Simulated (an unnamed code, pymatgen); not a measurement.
# CdMo3: calculated diffraction lines

```cif
data_sample
_cell_length_a 5.06612
_cell_length_b 5.06612
_cell_length_c 5.06612
_cell_angle_alpha 90.0000
_cell_angle_beta 90.0000
_cell_angle_gamma 90.0000
_space_group_name_H-M_alt 'Pm-3n'
_space_group_IT_number 223
loop_
_space_group_symop_operation_xyz
  'x,y,z'
  '-x,-y,-z'
  '-y+1/2,x+1/2,z+1/2'
  'y+1/2,-x+1/2,-z+1/2'
  '-x,-y,z'
  'x,y,-z'
  'y+1/2,-x+1/2,z+1/2'
  '-y+1/2,x+1/2,-z+1/2'
  'x,-y,-z'
  '-x,y,z'
  '-y+1/2,-x+1/2,-z+1/2'
  'y+1/2,x+1/2,z+1/2'
  '-x,y,-z'
  'x,-y,z'
  'y+1/2,x+1/2,-z+1/2'
  '-y+1/2,-x+1/2,z+1/2'
  'z,x,y'
  '-z,-x,-y'
  'z+1/2,-y+1/2,x+1/2'
  '-z+1/2,y+1/2,-x+1/2'
  'z,-x,-y'
  '-z,x,y'
  'z+1/2,y+1/2,-x+1/2'
  '-z+1/2,-y+1/2,x+1/2'
  '-z,x,-y'
  'z,-x,y'
  '-z+1/2,-y+1/2,-x+1/2'
  'z+1/2,y+1/2,x+1/2'
  '-z,-x,y'
  'z,x,-y'
  '-z+1/2,y+1/2,x+1/2'
  'z+1/2,-y+1/2,-x+1/2'
  'y,z,x'
  '-y,-z,-x'
  'x+1/2,z+1/2,-y+1/2'
  '-x+1/2,-z+1/2,y+1/2'
  '-y,z,-x'
  'y,-z,x'
  '-x+1/2,z+1/2,y+1/2'
  'x+1/2,-z+1/2,-y+1/2'
  '-y,-z,x'
  'y,z,-x'
  '-x+1/2,-z+1/2,-y+1/2'
  'x+1/2,z+1/2,y+1/2'
  'y,-z,-x'
  '-y,z,x'
  'x+1/2,-z+1/2,y+1/2'
  '-x+1/2,z+1/2,-y+1/2'
loop_
_atom_site_label
_atom_site_type_symbol
_atom_site_fract_x
_atom_site_fract_y
_atom_site_fract_z
_atom_site_occupancy
  Cd1 Cd 0.500000 0.500000 0.500000 1
  Mo1 Mo 0.000000 0.500000 0.250000 1
```

A made-up structure: cell and coordinates come from a r2SCAN relaxation of a made-up starting structure.

Predict the lines for X-rays of λ = 0.3542 Å, 2° to 20° (all lines), with isotropic B of 0.79 Å² (Cd) and 1.02 Å² (Mo).

| 2θ (°) | d (Å) | I | hkl |
| --- | --- | --- | --- |
| 5.667 | 3.5823 | 1.3 | 110 |
| 8.018 | 2.5331 | 41.0 | 200 |
| 8.967 | 2.2656 | 100.0 | 210 |
| 9.824 | 2.0682 | 91.4 | 211 |
| 11.349 | 1.7911 | 0.2 | 220 |
| 12.694 | 1.6020 | 0.3 | 310 |
| 13.911 | 1.4625 | 6.7 | 222 |
| 14.482 | 1.4051 | 21.5 | 320 |
| 15.032 | 1.3540 | 45.4 | 321 |
| 16.076 | 1.2665 | 16.3 | 400 |
| 17.058 | 1.1941 | 0.2 | 411, 330 |
| 17.989 | 1.1328 | 11.7 | 420 |
| 18.437 | 1.1055 | 17.5 | 421 |
| 18.874 | 1.0801 | 9.7 | 332 |
| 19.722 | 1.0341 | 0.1 | 422 |

The strongest lines are 210 at 8.97°, 211 at 9.82° and 321 at 15.03°. Calculated with pymatgen: kinematic powder X-ray diffraction, neutral independent atoms without anomalous dispersion, Lorentz-polarisation factor of an unpolarised beam without monochromator.

Intensity goes as |F|² × multiplicity × Lorentz-polarisation factor, with F = Σ f exp(−B s²) × Σ exp 2πi(hx + ky + lz) over the elements, s = sin θ/λ (f in electrons):

| hkl | s (Å⁻¹) | Cd: f·T × phase sum | Mo: f·T × phase sum | abs F | m | LP | I |
| --- | --- | --- | --- | --- | --- | --- | --- |
| 210 | 0.221 | 36.30 × (0.00) | 30.56 × (-4.00) | 122.2 | 24 | 324.3 | 100.0 |
| 422 | 0.484 | 21.14 × (2.00) | 17.58 × (-2.00) | 7.1 | 24 | 65.3 | 0.1 |
| 400 | 0.395 | 25.38 × (2.00) | 21.23 × (6.00) | 178.2 | 6 | 99.3 | 16.3 |

For 210, |F| is 48 % of what all atoms in phase would give; for 422 it is 5 %.

Run times and hardware (CdMo3), all on 4 threads of Arm Neoverse V1, shared host:

| program | run | level | atoms | k-mesh | cutoff | wall time |
| --- | --- | --- | --- | --- | --- | --- |
| pymatgen | X-ray powder pattern | – | – | – | – | 1.4 s |
| unnamed code | cell relaxation | r2SCAN | 8 | 5×5×5 | 500 eV | 21 s |

[Logs are printed without paths, hosts, clocks, repeated set-up lines and the standing remarks that a program may print on its own settings, such as how far it seeks lower states.]

[A formula made up here can match a known compound.]
